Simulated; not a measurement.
# From PBE to G0W0: GaN (honeycomb monolayer)

Aim: the quasiparticle gap of GaN (honeycomb monolayer), starting from PBE.

Method: PBE, then G0W0 on it, plane waves, PAW.

## Step 1: The starting structure

The cell holds 2 atoms: 1 Ga and 1 N. Its edges and angles: a = 3.212 Å, b = 3.212 Å, c = 23.200 Å, α = 90.0°, β = 90.0°, γ = 120.0°. Vacuum lies along c.

The structure was relaxed with PBE. The runs that relaxed it are not among those shown. The Coulomb interaction is cut off across the vacuum.

## Step 2: The PBE band structure

Levels along a band path, at the cheap level, show where the edges lie and whether the meshes to come will hold them.

This step: DFT, PBE, plane waves, PAW; PAW set soft_1.

input.yaml

```yaml
crystal:
  lattice:
    - [3.2121602344, 0.0, 0.0]
    - [-1.6060801172, 2.781812364, 0.0]
    - [0.0, 0.0, 23.2]
  atoms:
    - { symbol: Ga, position: [0.3333333333, 0.6666666667, 0.4999998985] }
    - { symbol: "N", position: [0.6666666667, 0.3333333333, 0.5000001015] }
  periodic: [true, true, false]
kpoints:
  mp_grid: { grid: [9, 9, 1] }
  band_path:
    path:
      - [0, 0, 0]
      - [0.5, 0, 0]
      - [0.3333333333333, 0.3333333333333, 0]
      - [0, 0, 0]
    npoints: 10
hamiltonian:
  xc: pbe
  pseudopotentials: { kind: paw, paw: { folder: soft_1 } }
scf:
  occupations: { method: fermi_dirac, width: 0.02 }
  n_extra_bands: 4
output:
  eigenvalues: true
  write_density: true
  write_potential: true
  elf: true
  volumetric_format: npy
```

Command:

```sh
$ dft run input.yaml --threads 3 --pin off --max-ram 92160MiB --backend cuda --events-out ev --progress --plain --runs-dir out --devices 1 --max-vram 13GiB
```

Numbers of over 12 decimals in the logs are rounded to 6 here.

The log of the run:

```text
Warning: the atoms were moved onto the symmetric positions of the space group found under crystal.symmetry.tolerance 1.0e-5 (fractional; no operation is sought that the atoms, as they stand in a round, miss by more than twice it, and no atom is moved by as much as it), and the run uses the moved positions. Before a round's move an operation carried an atom to 4.71e-6 Å from where it should land, the largest such dist [...]
scf.n_extra_bands = 4 over 9 filled bands (N_el = 18.0): the run solves 13 bands
GPUs: using 1 of 1 available (devices: 1).
Engine: dft, x86_64-unknown-linux-gnu
Pseudopotentials: kind: paw
Pseudopotential: Ga, paw, valence charge 13, recommended cutoff 420 eV (normal), soft_1/Ga.paw
Pseudopotential: N, paw, valence charge 5, recommended cutoff 420 eV (normal), soft_1/N.paw
Functional definition: PBE
  parameter kappa = 0.804
  parameter beta = 0.066725
  exchange = pbe_x(kappa = kappa, mu = beta*pi^2/3)
  correlation = pbe_c(beta = beta)
device memory: the entry about to start is reckoned to put 1.2 GiB on a device that reports 59.4 GiB free (of which the cap on the GPU budget leaves the run 13.0 GiB)
GPU FFT provider: cuFFT
GPU libraries: cuBLAS 13.8.2, cuFFT 12.4.0, cuSOLVER 12.3.4
Crystal: 2 atoms, lattice volume = 207.307 Å³
Basis set: ecut = 420 eV, 4085 PW (Γ)
Bands: 13, of which v1, the nominal top of the filled ones, is band 9 counted from 1 (8 counted from 0)
Symmetry: 12 space group operations
Space group: P-6m2 (ITA 187), of the structure as read, at distance tolerance 5.9e-5 Å
k-points: 12 of 81 (time reversal used)
Non-local potential: Ga, projectors of the file, l = 0: 2, l = 1: 2, l = 2: 3, l = 3: 1
Non-local potential: N, projectors of the file, l = 0: 2, l = 1: 2, l = 2: 1
PAW form: soft (Blöchl's): semilocal exchange-correlation on the pseudo side does not see the compensation charge
PAW one-centre angular grid: Ga, 590 points (default); XC on 64 Gauss nodes
PAW one-centre angular grid: N, 110 points (default); XC on 64 Gauss nodes
Initial density: superposition of atomic densities (neutral atoms: chi_scale 0, normalization atom)
Initial wavefunctions: pseudopotential atomic-orbital guess
GPU buffer pool allocated for 92160 grid points (all kernels)
GPU transforms: local potential and band sums: pruned to the plane-wave sphere, on 24×24×160
Functional: x = pbe(κ = 0.804, μ = 0.219515), c = pbe(β = 0.066725)
SCF iter   1: F=—  HF=-4170.024835 eV  |F-HF|=—  |Δ(HF+E_count)|=         —  Δρ=6.16e-2  dr2=1.02e1  ethr=3.10e-3  ⟨swp⟩=8.2  Hψ=1279  notcnv=0
preconditioner: auto → none  [insulator: Δε(μ)=4.308 eV  Ē_g=16.933 eV  σ=0.020 eV  W_gap=1.00  n_scr=12 (ndim 8)  ℏωp=10.9 eV  f_vac=0.785  D(μ)=0.00/eV (n_scr^D=0)  ε∞_Penn≈1.4]
SCF iter   2: F=—  HF=-4168.245075 eV  |F-HF|=—  |Δ(HF+E_count)|=    1.78e0  Δρ=4.73e-2  dr2=4.06e0  ethr=3.10e-3  ⟨swp⟩=4.1  Hψ=527  notcnv=0
SCF iter   3: F=—  HF=-4167.226079 eV  |F-HF|=—  |Δ(HF+E_count)|=    1.02e0  Δρ=9.77e-3  dr2=1.16e-1  ethr=3.10e-3  ⟨swp⟩=3.1  Hψ=455  notcnv=0
SCF iter   4: F=—  HF=-4167.227882 eV  |F-HF|=—  |Δ(HF+E_count)|=   1.80e-3  Δρ=3.92e-3  dr2=2.66e-2  ethr=6.46e-4  ⟨swp⟩=3.8  Hψ=465  notcnv=0
SCF iter   5: F=—  HF=-4167.213294 eV  |F-HF|=—  |Δ(HF+E_count)|=   1.46e-2  Δρ=1.34e-3  dr2=4.73e-3  ethr=1.48e-4  ⟨swp⟩=3.0  Hψ=354  notcnv=0
SCF iter   6: F=—  HF=-4167.212013 eV  |F-HF|=—  |Δ(HF+E_count)|=   1.28e-3  Δρ=6.99e-4  dr2=1.07e-3  ethr=2.63e-5  ⟨swp⟩=3.2  Hψ=274  notcnv=0
SCF iter   7: F=—  HF=-4167.211679 eV  |F-HF|=—  |Δ(HF+E_count)|=   3.34e-4  Δρ=4.34e-5  dr2=4.57e-6  ethr=5.92e-6  ⟨swp⟩=3.2  Hψ=299  notcnv=0
SCF iter   8: F=—  HF=-4167.211753 eV  |F-HF|=—  |Δ(HF+E_count)|=   7.42e-5  Δρ=1.43e-5  dr2=3.17e-7  ethr=2.54e-8  ⟨swp⟩=3.1  Hψ=330  notcnv=0
SCF iter   9: F=—  HF=-4167.211753 eV  |F-HF|=—  |Δ(HF+E_count)|=   4.23e-9  Δρ=1.12e-5  dr2=2.46e-7  ethr=5.56e-10  ⟨swp⟩=7.0  Hψ=911  notcnv=0
SCF iter  10: F=-4167.211753 eV  HF=-4167.211753 eV  |F-HF|=6.60e-8  |Δ(HF+E_count)|=   9.74e-8  Δρ=5.27e-6  dr2=5.30e-8  ethr=5.56e-10  ⟨swp⟩=1.1  Hψ=471  notcnv=0
SCF 1 converged in 10 iterations: F = -4167.211753 eV  dr2 = 5.30e-8
  greatest PAW one-centre occupation: 0.996 electrons in one spin orbital (limit 2), on the Ga atom at site 0 (counted from 0), in its partial waves of l = 2
device memory: the entry about to start is reckoned to put 1.1 GiB on a device that reports 57.1 GiB free (of which the cap on the GPU budget leaves the run 13.0 GiB)
NSCF: frozen V_eff on 31 k-points, pencils in batches of 32, up to order 60
WARN: The output density's exchange-correlation potential varies sharply where the density is thin. Do not read a vacuum level from v_tot or v_xc, or from such a field of the output density. On a cell that repeats whose density bears no net charge and no dipole along the vacuum's axis use v_es (v_loc + v_h of the components); under efield.dipole_correction with no amplitude use v_es + v_field, which holds any externa [...]
SCF converged after 10 iterations
Free energy (F): -4167.211753 eV
Harris-Foulkes:  -4167.211753 eV  (|F-HF|=6.60e-8)
Internal energy: -4167.211753 eV  (E = F + TS)
E sigma→0 (E₀):  -4167.211753 eV
Fermi energy:    -4.209018 eV
--- Per-component energies (eV) ---
  E_band       = -269.324916
  E_kinetic    = 238.256525
  E_local      = -18785.979524  (includes V_loc(G=0)·N_el)
  E_nonlocal   = -55.988831
  E_hartree    = 9447.843911
  E_xc         = -121.207257
  E_vxc        = -129.227244  (∫ρ·V_xc dr)
  E_paw        = -2122.309526  (= ΣΔE_a)
  E_vpaw       = -432.075409  (= ΣTr[D̂ρ^β])
  E_aug_tail   = 0.000676  (compensation charges beyond the density's cutoff)
  E_ewald      = 7232.172273
  E_smearing   = -0.000000  (= −TS)
  E_closure    = 0.000000  (closes the sum)
  Σ components = -4167.211753   (vs F -4167.211753, Δ=0.00e0)
--- Band table (eV; the first three rows and the last of 12) ---
  k-point 0: bands = [... 5 lower, -17.7569, -7.8613, -5.5922, -5.5922, -3.1383, -0.5240 (-0.5277°), -0.1406, 0.6263]
  k-point 1: bands = [... 5 lower, -17.6896, -7.6681, -6.5984, -5.8362, -2.4210, -0.3594 (-0.3619°), 0.1634, 0.8193]
  k-point 2: bands = [... 5 lower, -17.4703, -8.3580, -7.1259, -6.4015, -1.3743, -0.0070 (-0.0074°), 0.9338, 1.3601]
  k-point 11: bands = [... 5 lower, -16.2240, -10.8420, -9.5338, -5.2937, -0.2255, 2.0874, 3.5797, 4.0465]
  ° read free of the cell's end (the report's vacuum.weakly_bound_levels)
```

Run time: 8.6 s. Hardware: 1 × NVIDIA H100 80GB HBM3 (shared by 6 runs) with 3 threads of AMD EPYC 7R13 (Zen 3), shared host; peak memory 0.93 GiB.

Numbers from this step:

- filled bands: 9
- gap: 2.155 eV
- valence top at: K
- conduction bottom at: Γ
- least direct gap: 2.454 eV
- cell height: 23.2 Å
- thickness between outer atoms: 1.78e-15 Å
- ionisation potential (top face): 5.294 eV
- electron affinity (top face): 3.138 eV

The gap is indirect, with the least direct gap 0.30 eV higher.

The electronic bands at the labelled points (eV, zero at the top of the highest nominally filled band):

```tsv
point	band 6	band 7	band 8	band 9	band 10	band 11	band 12	band 13
Γ	-12.46	-2.57	-0.30	-0.30	2.16	4.77	5.15	5.92
halfway	-12.09	-3.51	-1.66	-1.26	4.16	5.35	6.45	6.84
M	-11.29	-6.07	-2.08	-0.34	4.77	5.23	8.25	9.23
halfway	-11.13	-5.86	-3.15	-0.19	4.92	6.41	8.51	9.23
K	-10.93	-5.55	-4.24	0.00	5.07	7.38	8.87	9.34
halfway	-11.95	-3.89	-1.92	-1.39	4.75	5.40	6.95	7.15
Γ	-12.46	-2.57	-0.30	-0.30	2.16	4.77	5.15	5.92
```

The electronic bands as a text plot (rows in eV, shown from -8.0 to 5.9 only):

```
    5.6 |+  ++++  ++++         +++                ++++   ++++   +
    5.0 |+++++++++    ++++++++++++++++++++++++++++    +++++++++++
    4.5 |           ++                              ++
    3.9 |       ++++                                  +++
    3.3 |     ++                                         ++
    2.7 |   ++                                             ++
    2.1 |+++                                                 ++++
    1.6 |
    1.0 |
    0.4 |
   -0.2 |***              *********************              ****
   -0.8 | ********    ****                     *****     *******
   -1.3 |   **    ****                              *****  **
   -1.9 |     ******  *********                     *******
   -2.5 |*********             ***                **     ********
   -3.1 |                         **           ***    ***
   -3.7 |         **                **       **     **
   -4.2 |           **                *******
   -4.8 |             **                          **
   -5.4 |               **            ************
   -6.0 |                 ************
   -6.6 |
   -7.1 |
   -7.7 |
         Γ                   M           K                      Γ
```

Electrostatic potential energy in the ca plane at fractional y = 0.333, with atoms of N within 0.2 Å of it. With pseudopotentials it is smooth inside the atoms' cores, unlike the true potential.

Ten even steps from '0' (-16 eV) to '9' (0 eV), each cell a mean:
```
99999999999999999999852489999999999999999999
99999999999999999999600059999999999999999999
99999999999999999999400039999999999999999999
99999999999999999999600069999999999999999999
99999999999999999999853479999999999999999999
99999999999999999998642368999999999999999999
99999999999999999998521257899999999999999999
99999999999999999998743468999999999999999999
```
Columns run along c (16.0 Å, from fractional 0.16 to 0.84 of the cell; values clipped at the 3rd and 97th percentile), rows up along a (3.2 Å). Atoms in or near the plane, at fractional coordinates: N at (0.50, 0.67).

Valence density in the ca plane at fractional y = 0.333, with atoms of N within 0.2 Å of it. It is the smooth field of the valence electrons, not physical close to the nuclei.

Ten steps, logarithmic in the rise over the least value, from '0' (0.0 e/Å³) to '9' (3.4 e/Å³), each cell a mean:
```
00000000000000000013567653100000000000000000
00000000000000000014689864200000000000000000
00000000000000000024799974200000000000000000
00000000000000000013689864200000000000000000
00000000000000000013467653100000000000000000
00000000000000000012355542100000000000000000
00000000000000000012345432100000000000000000
00000000000000000012355542100000000000000000
```
Columns run along c (16.0 Å, from fractional 0.16 to 0.84 of the cell), rows up along a (3.2 Å). Atoms in or near the plane, at fractional coordinates: N at (0.50, 0.67).

[end of part 1 of 2]

[Paths, hosts, dates, memory and timing lines, banners, echoed tables and standing remarks are left out of the program output.]

[Logs are printed without paths, hosts, clocks, repeated set-up lines and the standing remarks that a program may print on its own settings, such as how far it seeks lower states.]

[Runs of the session that timed out or met a known fault of the program may be left out.]

[Cells called generated may have been cut or substituted from an entry of the Crystallography Open Database or the Materials Project.]

[Hosts, paths, dates, database ids (printed as entryN), source tags and the programs' standing remarks are cut or masked in the printed files.]
